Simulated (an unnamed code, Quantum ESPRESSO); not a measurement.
# honeycomb GeS, 1 layer: response to a perpendicular field, part 4 of 6

Wanted: polarisability and gap of honeycomb GeS, 1 layer against a perpendicular field.

Quantum ESPRESSO 7.5; plane-wave DFT, PBE, GBRV ultrasoft pseudopotentials; geometry and cross-check by the unnamed code with PAW datasets.

So far. Step 4 (Potential by pp.x): The vacuum is flat to 0.1 meV/Å, so its level is well defined. Inside the slab the curve depends on the local part of the pseudopotentials; only the vacuum level has a meaning of its own. Step 5 (Band structure: no field): Along this path the valence top lies between K and Γ and the conduction bottom between Γ and M.

### 6. Ground state: field 0.1 V/Å

eamp is the field in Hartree atomic units (1 a.u. = 51.42 V/Å). With dipfield on, it is the field in the vacuum beside an isolated sheet. The run starts from the density of the one before.

The input, f1.in:

```
&control
  prefix = 'f1'
  outdir = './out'
  pseudo_dir = './pseudo'
  calculation = 'scf'
  tprnfor = .true.
  tefield = .true.
  dipfield = .true.
/
&system
  ibrav = 0
  nat = 2
  ntyp = 2
  ecutwfc = 40
  ecutrho = 200
  occupations = 'smearing'
  smearing = 'fd'
  degauss = 0.004
  edir = 3
  emaxpos = 0.97
  eopreg = 0.04
  eamp = 0.00194469
/
&electrons
  conv_thr = 1e-09
  mixing_beta = 0.4
  electron_maxstep = 120
  mixing_mode = 'plain'
  startingpot = 'file'
/
ATOMIC_SPECIES
  S   32.0600  s_pbe_v1.4.uspp.F.UPF
  Ge  72.6300  ge_pbe_v1.4.uspp.F.UPF
CELL_PARAMETERS angstrom
  3.49056635012649 0.00000000000000 -0.00000000000000
  -1.74528317506324 3.02291913280466 -0.00000000000000
  -0.00000000000000 -0.00000000000000 18.36000000000000
ATOMIC_POSITIONS crystal
  S   0.666666666667 0.333333333333 0.463102256813
  Ge  0.333333333333 0.666666666667 0.536897743187
K_POINTS automatic
  12 12 1 0 0 0
```

Command:

```
> cp -r out/f0.save out/f1.save
> OMP_NUM_THREADS=1 mpirun -n 4 pw.x -nk 4 -in f1.in > f1.out
```

The program printed:

```text
[banner, memory and clock lines left out]
Program PWSCF v.7.5 starts
[...]
number of electrons       =        20.00
     number of Kohn-Sham states=           14
     kinetic-energy cutoff     =      40.0000  Ry
     charge density cutoff     =     200.0000  Ry
[...]
number of k points=    74  Fermi-Dirac smearing, width (Ry)=  0.0040
[...]
Dense  grid:    62455 G-vectors     FFT dimensions: (  30,  30, 160)
[...]
The initial density is read from file :
[...]
negative rho (up, down):  4.463E-05 0.000E+00
[...]
Starting wfcs are   13 randomized atomic wfcs +    1 random wfcs
[...]
negative rho (up, down):  4.454E-05 0.000E+00
[...]
estimated scf accuracy    <       0.00268569 Ry
[...]
negative rho (up, down):  4.446E-05 0.000E+00
[...]
estimated scf accuracy    <       0.00850708 Ry
[...]
negative rho (up, down):  4.464E-05 0.000E+00
[...]
estimated scf accuracy    <       0.00000407 Ry
[...]
negative rho (up, down):  4.469E-05 0.000E+00
[...]
estimated scf accuracy    <       0.00000129 Ry
[...]
negative rho (up, down):  4.471E-05 0.000E+00
[...]
estimated scf accuracy    <       0.00000009 Ry
[...]
negative rho (up, down):  4.471E-05 0.000E+00
[...]
estimated scf accuracy    <          6.2E-09 Ry
[...]
negative rho (up, down):  4.471E-05 0.000E+00
[...]
estimated scf accuracy    <          1.7E-09 Ry
[...]
negative rho (up, down):  4.472E-05 0.000E+00
[...]
Computed dipole along edir(3) :
        Dipole                0.1222 Ry au,          0.3106 Debye
        Dipole field          0.0012 Ry au,
        E field amplitude [Ha a.u.]:  1.9447E-03
        Potential amp.        0.0513 Ry
        Total length         33.3076 bohr
[...]
the Fermi energy is    -2.1287 ev
!    total energy              =    -237.77996374 Ry
     estimated scf accuracy    <          2.3E-10 Ry
     smearing contrib. (-TS)   =      -0.00000000 Ry
     internal energy E=F+TS    =    -237.77996374 Ry
[...]
one-electron contribution =    -693.51678340 Ry
     hartree contribution      =     355.36366699 Ry
     xc contribution           =     -66.63389824 Ry
     ewald contribution        =     167.00738263 Ry
     electric field correction =      -0.00033172 Ry
     convergence has been achieved in   8 iterations
     negative rho (up, down):  4.472E-05 0.000E+00
[...]
Total force =     0.001261     Total SCF correction =     0.000063
[...]
```

Numbers from this step:

* free energy: -3235.1612 eV
* Fermi energy: -2.129 eV
* dipole along the normal: 0.06467 e·Å
* valence top, on the run's zero: -3.423 eV
* conduction bottom, on the run's zero: -0.9059 eV
* gap by band count: 2.517 eV

The dipole goes from 0.0427 to 0.0647 e Å, 0.2192 e Å per V/Å.

### 7. Electrostatic potential

The input, f1.pot.in:

```
&inputpp
  prefix = 'f1'
  outdir = './out'
  filplot = 'f1.pot.dat'
  plot_num = 11
/
```

Command:

```
> OMP_NUM_THREADS=1 mpirun -n 4 pp.x -in f1.pot.in > f1.pot.out
```

Read from the output:

```
slope of the potential above                                          : 0.1001 eV/Å
upper vacuum line continued to the top atoms, over the valence top    : 5.671 eV
slope of the potential below                                          : 0.09999 eV/Å
lower vacuum line continued to the bottom atoms, over the valence top : 6.644 eV
```

The slope in the vacuum is 0.100 eV/Å for an applied 0.10 V/Å, as it should be.

### 8. SCF with pw.x: field 0.2 V/Å

f2.in is the input of step 6 with these lines changed:

```diff
@@ -1,3 +1,3 @@
 &control
-  prefix = 'f1'
+  prefix = 'f2'
   outdir = './out'
@@ -21,3 +21,3 @@
   eopreg = 0.04
-  eamp = 0.00194469
+  eamp = 0.00388938
 /
```

Command:

```
> cp -r out/f0.save out/f2.save
> OMP_NUM_THREADS=1 mpirun -n 4 pw.x -nk 4 -in f2.in > f2.out
```

The program printed:

```text
[banner, memory and clock lines left out]
Program PWSCF v.7.5 starts
[...]
number of electrons       =        20.00
     number of Kohn-Sham states=           14
     kinetic-energy cutoff     =      40.0000  Ry
     charge density cutoff     =     200.0000  Ry
[...]
number of k points=    74  Fermi-Dirac smearing, width (Ry)=  0.0040
[...]
Dense  grid:    62455 G-vectors     FFT dimensions: (  30,  30, 160)
[...]
The initial density is read from file :
[...]
negative rho (up, down):  4.463E-05 0.000E+00
[...]
Starting wfcs are   13 randomized atomic wfcs +    1 random wfcs
[...]
negative rho (up, down):  4.431E-05 0.000E+00
[...]
estimated scf accuracy    <       0.01063469 Ry
[...]
negative rho (up, down):  4.415E-05 0.000E+00
[...]
estimated scf accuracy    <       0.03402764 Ry
[...]
negative rho (up, down):  4.424E-05 0.000E+00
[...]
estimated scf accuracy    <       0.00001466 Ry
[...]
negative rho (up, down):  4.441E-05 0.000E+00
[...]
estimated scf accuracy    <       0.00000503 Ry
[...]
negative rho (up, down):  4.458E-05 0.000E+00
[...]
estimated scf accuracy    <       0.00000031 Ry
[...]
negative rho (up, down):  4.465E-05 0.000E+00
[...]
estimated scf accuracy    <       0.00000002 Ry
[...]
negative rho (up, down):  4.466E-05 0.000E+00
[...]
estimated scf accuracy    <          5.1E-09 Ry
[...]
negative rho (up, down):  4.466E-05 0.000E+00
[...]
estimated scf accuracy    <          1.2E-09 Ry
[...]
negative rho (up, down):  4.467E-05 0.000E+00
[...]
Computed dipole along edir(3) :
        Dipole                0.1637 Ry au,          0.4161 Debye
        Dipole field          0.0016 Ry au,
        E field amplitude [Ha a.u.]:  3.8894E-03
        Potential amp.        0.1543 Ry
        Total length         33.3076 bohr
[...]
the Fermi energy is    -2.1075 ev
!    total energy              =    -237.78051967 Ry
     estimated scf accuracy    <          4.9E-10 Ry
     smearing contrib. (-TS)   =      -0.00000000 Ry
     internal energy E=F+TS    =    -237.78051967 Ry
[...]
one-electron contribution =    -693.50340531 Ry
     hartree contribution      =     355.35132045 Ry
     xc contribution           =     -66.63480165 Ry
     ewald contribution        =     167.00738263 Ry
     electric field correction =      -0.00101578 Ry
     convergence has been achieved in   9 iterations
     negative rho (up, down):  4.467E-05 0.000E+00
[...]
Total force =     0.002277     Total SCF correction =     0.000128
[...]
```

Numbers from this step:

| Item | Value |
| --- | --- |
| free energy | -3235.1688 eV |
| Fermi energy | -2.107 eV |
| dipole along the normal | 0.08663 e·Å |
| valence top, on the run's zero | -3.393 eV |
| conduction bottom, on the run's zero | -0.8761 eV |

The dipole goes from 0.0427 to 0.0866 e Å, 0.2194 e Å per V/Å.

### 9. Electrostatic potential

The input, f2.pot.in:

```
&inputpp
  prefix = 'f2'
  outdir = './out'
  filplot = 'f2.pot.dat'
  plot_num = 11
/
```

Command:

```
> OMP_NUM_THREADS=1 mpirun -n 4 pp.x -in f2.pot.in > f2.pot.out
```

Numbers from this step:

| Property | Result |
| --- | --- |
| slope of the potential above | 0.2000 eV/Å |
| upper vacuum line continued to the top atoms, over the valence top | 5.532 eV |
| slope of the potential below | 0.2000 eV/Å |
| lower vacuum line continued to the bottom atoms, over the valence top | 6.746 eV |

The slope in the vacuum is 0.200 eV/Å for an applied 0.20 V/Å, as it should be.

### 10. Band structure: field 0.2 V/Å

The input, f2.bands.in:

```
&control
  prefix = 'f2.bands'
  outdir = './out'
  pseudo_dir = './pseudo'
  calculation = 'bands'
  tefield = .true.
  dipfield = .true.
/
&system
  ibrav = 0
  nat = 2
  ntyp = 2
  ecutwfc = 40
  ecutrho = 200
  occupations = 'smearing'
  smearing = 'fd'
  degauss = 0.004
  edir = 3
  emaxpos = 0.97
  eopreg = 0.04
  eamp = 0.00388938
  nbnd = 16
/
&electrons
  conv_thr = 1e-07
  mixing_beta = 0.4
  electron_maxstep = 120
  mixing_mode = 'local-TF'
/
ATOMIC_SPECIES
  S   32.0600  s_pbe_v1.4.uspp.F.UPF
  Ge  72.6300  ge_pbe_v1.4.uspp.F.UPF
CELL_PARAMETERS angstrom
  3.49056635012649 0.00000000000000 -0.00000000000000
  -1.74528317506324 3.02291913280466 -0.00000000000000
  -0.00000000000000 -0.00000000000000 18.36000000000000
ATOMIC_POSITIONS crystal
  S   0.666666666667 0.333333333333 0.463102256813
  Ge  0.333333333333 0.666666666667 0.536897743187
K_POINTS crystal_b
4
  0.0000000000 0.0000000000 0.0000000000 14
  0.5000000000 0.0000000000 0.0000000000 14
  0.3333333333 0.3333333333 0.0000000000 14
  0.0000000000 0.0000000000 0.0000000000 1
```

Command:

```
> cp -r out/f2.save out/f2.bands.save
> cp out/f2.xml out/f2.bands.xml
> OMP_NUM_THREADS=1 mpirun -n 4 pw.x -nk 4 -in f2.bands.in > f2.bands.out
```

The program printed:

```text
[banner, memory and clock lines left out]
Program PWSCF v.7.5 starts
[citation notice left out]

[...]
bravais-lattice index     =            0
     lattice parameter (alat)  =       6.5962  a.u.
     unit-cell volume          =    1307.3495 (a.u.)^3
     number of atoms/cell      =            2
     number of atomic types    =            2
     number of electrons       =        20.00
     number of Kohn-Sham states=           16
     kinetic-energy cutoff     =      40.0000  Ry
     charge density cutoff     =     200.0000  Ry
     Exchange-correlation=  SLA  PW   PBX  PBC
                           (   1   4   3   4   0   0   0)

[...]
PseudoPot. # 1 for S  read from file:
     ./pseudo/s_pbe_v1.4.uspp.F.UPF
     Pseudo is Ultrasoft + core correction, Zval =  6.0
     Generated by new atomic code, or converted to UPF format
     Using radial grid of  907 points,  6 beta functions with:
                l(1) =   0
                l(2) =   0
                l(3) =   1
                l(4) =   1
                l(5) =   2
                l(6) =   2
     Q(r) pseudized with  8 coefficients,  rinner =    1.300   1.300   1.300
                                                       1.300   1.300

     PseudoPot. # 2 for Ge read from file:
     ./pseudo/ge_pbe_v1.4.uspp.F.UPF
     Pseudo is Ultrasoft + core correction, Zval = 14.0
     Generated by new atomic code, or converted to UPF format
     Using radial grid of  873 points,  6 beta functions with:
                l(1) =   0
                l(2) =   0
                l(3) =   1
                l(4) =   1
                l(5) =   2
                l(6) =   2
     Q(r) pseudized with  8 coefficients,  rinner =    1.400   1.400   1.400
                                                       1.400   1.400

     atomic species   valence    mass     pseudopotential
     S                 6.00    32.06000     S ( 1.00)
     Ge               14.00    72.63000     Ge( 1.00)

     No symmetry found

[...]
number of k points=    43  Fermi-Dirac smearing, width (Ry)=  0.0040
[...]
Dense  grid:    62455 G-vectors     FFT dimensions: (  30,  30, 160)

     Smooth grid:    44677 G-vectors     FFT dimensions: (  27,  27, 144)

     The potential is recalculated from file :
     ./out/f2.bands.save/charge-density

     negative rho (up, down):  4.467E-05 0.000E+00

     Adding external electric field

     Computed dipole along edir(3) :
        Dipole                0.1637 Ry au,          0.4161 Debye
        Dipole field          0.0016 Ry au,

        E field amplitude [Ha a.u.]:  3.8894E-03
        Potential amp.        0.1543 Ry
        Total length         33.3076 bohr

     Starting wfcs are   13 randomized atomic wfcs +    3 random wfcs

     Band Structure Calculation
     Davidson diagonalization with overlap

     ethr =  5.00E-10,  avg # of iterations = 42.4

     End of band structure calculation

          k = 0.0000 0.0000 0.0000 (  5649 PWs)   bands (ev):

   -26.9086 -26.9086 -26.8480 -26.8480 -26.8376 -16.8945  -9.5704  -3.8089
    -3.8089  -3.6854  -0.3460   1.7878   1.7878   2.0615   2.4782   3.0485

          k = 0.0357 0.0206 0.0000 (  5649 PWs)   bands (ev):

   -26.9087 -26.9083 -26.8482 -26.8481 -26.8374 -16.8794  -9.5637  -3.9555
    -3.8327  -3.6446  -0.2599   1.7246   1.8122   2.0907   2.5038   3.0698

[...]
```

This step gave:

* valence top, on the run's zero: -3.387 eV
* conduction bottom, on the run's zero: -0.8991 eV
* gap by band count: 2.488 eV

Band numbers count within the set of bands kept for display. The electronic bands at the labelled points (eV, zero at the highest filled level of the SCF mesh; v1 is the highest filled band, c1 the lowest empty one):

| point | v4 | v3 | v2 | v1 | c1 | c2 | c3 | c4 |
| --- | --- | --- | --- | --- | --- | --- | --- | --- |
| Γ | -6.18 | -0.42 | -0.42 | -0.29 | 3.05 | 5.18 | 5.18 | 5.45 |
| halfway | -6.15 | -2.94 | -1.20 | -0.03 | 2.86 | 5.12 | 5.70 | 6.42 |
| M | -7.34 | -2.96 | -1.79 | -0.86 | 2.57 | 4.18 | 5.62 | 7.22 |
| halfway | -7.27 | -3.33 | -2.34 | -0.71 | 3.01 | 4.95 | 4.97 | 7.75 |
| K | -7.23 | -4.00 | -2.20 | -0.69 | 2.69 | 4.89 | 5.85 | 9.02 |
| halfway | -6.24 | -2.95 | -2.01 | 0.00 | 3.40 | 4.85 | 5.52 | 6.81 |
| Γ | -6.18 | -0.42 | -0.42 | -0.29 | 3.05 | 5.18 | 5.18 | 5.45 |

The electronic bands as a text plot (rows in eV, shown from -7.3 to 6.4 only):

```
    6.2 |+++++++++++                                    +++++++++
    5.6 |+++++++++++++++++++++++     ++++++++++++++++++++++++++++
    5.0 |++++++++++++++         ++++++++++++        +++++++++++++
    4.4 |              +++++++++++          ++++++++
    3.9 |                                                ++++
    3.3 |++++++++++               ++          +++++++++++    ++++
    2.7 |          +++++++++++++++  ++++++++++
    2.1 |
    1.6 |
    1.0 |
    0.4 |
   -0.2 |***************                       ******************
   -0.7 | *******       ***********************          *******
   -1.3 |    *   *******                                *  **
   -1.9 |     **        *********                   **** **
   -2.5 |       ***              **************    *    *
   -3.0 |          ****************            *********
   -3.6 |                          ****     ***
   -4.2 |                              *****
   -4.8 |
   -5.3 |
   -5.9 |***********                                  ***********
   -6.5 |           ****                         *****
   -7.1 |               *************************
         Γ                   M           K                      Γ
```

Upper empty bands that drop with the field can be states of the vacuum, held by the sawtooth; they depend on the cell's width.

Along this path the valence top lies between K and Γ and the conduction bottom between Γ and M.

### 11. Ground state: field -0.2 V/Å

f3.in is the input of step 8 with these lines changed:

```diff
@@ -1,3 +1,3 @@
 &control
-  prefix = 'f2'
+  prefix = 'f3'
   outdir = './out'
@@ -21,3 +21,3 @@
   eopreg = 0.04
-  eamp = 0.00388938
+  eamp = -0.00388938
 /
```

Command:

```
> cp -r out/f0.save out/f3.save
> OMP_NUM_THREADS=1 mpirun -n 4 pw.x -nk 4 -in f3.in > f3.out
```

The program printed:

```text
[banner, memory and clock lines left out]
Program PWSCF v.7.5 starts
[...]
number of electrons       =        20.00
     number of Kohn-Sham states=           14
     kinetic-energy cutoff     =      40.0000  Ry
     charge density cutoff     =     200.0000  Ry
[...]
number of k points=    74  Fermi-Dirac smearing, width (Ry)=  0.0040
[...]
Dense  grid:    62455 G-vectors     FFT dimensions: (  30,  30, 160)
[...]
The initial density is read from file :
[...]
negative rho (up, down):  4.463E-05 0.000E+00
[...]
Starting wfcs are   13 randomized atomic wfcs +    1 random wfcs
[...]
negative rho (up, down):  4.367E-05 0.000E+00
[...]
estimated scf accuracy    <       0.01130500 Ry
[...]
negative rho (up, down):  4.396E-05 0.000E+00
[...]
estimated scf accuracy    <       0.03504366 Ry
[...]
negative rho (up, down):  4.330E-05 0.000E+00
[...]
estimated scf accuracy    <       0.00003679 Ry
[...]
negative rho (up, down):  4.346E-05 0.000E+00
[...]
estimated scf accuracy    <       0.00001290 Ry
[...]
negative rho (up, down):  4.374E-05 0.000E+00
[...]
estimated scf accuracy    <       0.00000278 Ry
[...]
negative rho (up, down):  4.390E-05 0.000E+00
[...]
estimated scf accuracy    <       0.00000013 Ry
[...]
negative rho (up, down):  4.409E-05 0.000E+00
[...]
estimated scf accuracy    <       0.00000004 Ry
[...]
negative rho (up, down):  4.409E-05 0.000E+00
[...]
estimated scf accuracy    <          5.0E-09 Ry
[...]
negative rho (up, down):  4.410E-05 0.000E+00
[...]
Computed dipole along edir(3) :
        Dipole               -0.0026 Ry au,         -0.0066 Debye
        Dipole field         -0.0000 Ry au,
        E field amplitude [Ha a.u.]: -3.8894E-03
        Potential amp.       -0.2574 Ry
        Total length         33.3076 bohr
[...]
the Fermi energy is    -2.2428 ev
!    total energy              =    -237.77926461 Ry
     estimated scf accuracy    <          7.5E-10 Ry
     smearing contrib. (-TS)   =      -0.00000000 Ry
     internal energy E=F+TS    =    -237.77926461 Ry
[...]
one-electron contribution =    -693.54554463 Ry
     hartree contribution      =     355.38978769 Ry
     xc contribution           =     -66.63087007 Ry
     ewald contribution        =     167.00738263 Ry
     electric field correction =      -0.00002023 Ry
     convergence has been achieved in   9 iterations
     negative rho (up, down):  4.410E-05 0.000E+00
[...]
Total force =     0.001433     Total SCF correction =     0.000161
[...]
```

Numbers from this step:

```
free energy                          : -3235.1517 eV
Fermi energy                         : -2.243 eV
dipole along the normal              : -0.001374 e·Å
valence top, on the run's zero       : -3.520 eV
conduction bottom, on the run's zero : -1.003 eV
gap by band count                    : 2.517 eV
```

The dipole goes from 0.0427 to -0.0014 e Å, 0.2206 e Å per V/Å.

### 12. Potential by pp.x

The input, f3.pot.in:

```
&inputpp
  prefix = 'f3'
  outdir = './out'
  filplot = 'f3.pot.dat'
  plot_num = 11
/
```

Command:

```
> OMP_NUM_THREADS=1 mpirun -n 4 pp.x -in f3.pot.in > f3.pot.out
```

Numbers from this step:

- slope of the potential above: -0.1999 eV/Å
- upper vacuum line continued to the top atoms, over the valence top: 6.099 eV
- slope of the potential below: -0.2000 eV/Å
- lower vacuum line continued to the bottom atoms, over the valence top: 6.347 eV

The slope in the vacuum is -0.200 eV/Å for an applied -0.20 V/Å, as it should be.

Each curve counts from the valence top of its own run.

The runs together. The potential energy by z:

| z (Å) | potential at 0 V/Å (eV) | potential at 0.1 V/Å (eV) | potential at 0.2 V/Å (eV) | potential at -0.2 V/Å (eV) |
| --- | --- | --- | --- | --- |
| 0 | 6.36 | 5.98 | 5.59 | 7.14 |
| 1 | 6.54 | 5.89 | 5.25 | 7.85 |
| 2 | 6.54 | 5.99 | 5.45 | 7.65 |
| 3 | 6.54 | 6.09 | 5.65 | 7.45 |
| 4 | 6.54 | 6.19 | 5.85 | 7.25 |
| 5 | 6.54 | 6.29 | 6.04 | 7.05 |
| 6 | 6.52 | 6.37 | 6.22 | 6.83 |
| 7 | 6.15 | 6.08 | 6.02 | 6.27 |
| 8 | -2.03 | -2.04 | -2.05 | -2.00 |
| 9 | -6.27 | -6.27 | -6.28 | -6.26 |
| 10 | -6.92 | -6.92 | -6.92 | -6.91 |
| 11 | 3.76 | 3.78 | 3.80 | 3.73 |
| 12 | 5.66 | 5.74 | 5.83 | 5.50 |
| 13 | 5.80 | 5.98 | 6.15 | 5.46 |
| 14 | 5.81 | 6.08 | 6.36 | 5.27 |
| 15 | 5.81 | 6.19 | 6.56 | 5.07 |
| 16 | 5.81 | 6.29 | 6.76 | 4.87 |
| 17 | 5.81 | 6.39 | 6.96 | 4.67 |
| 18 | 6.00 | 6.30 | 6.59 | 5.42 |

(Part 4 of 6 ends here.)

[Logs are printed without paths, hosts, clocks, repeated set-up lines and the standing remarks that a program may print on its own settings, such as how far it seeks lower states.]

[Hosts, paths, dates, database ids (printed as entryN), source tags and the programs' standing remarks are cut or masked in the printed files.]

[Maps of the electrostatic potential energy from the unnamed code leave out the sawtooth potential of an applied field or a dipole correction, so their vacuum need not be flat; planar profiles and work functions include it.]
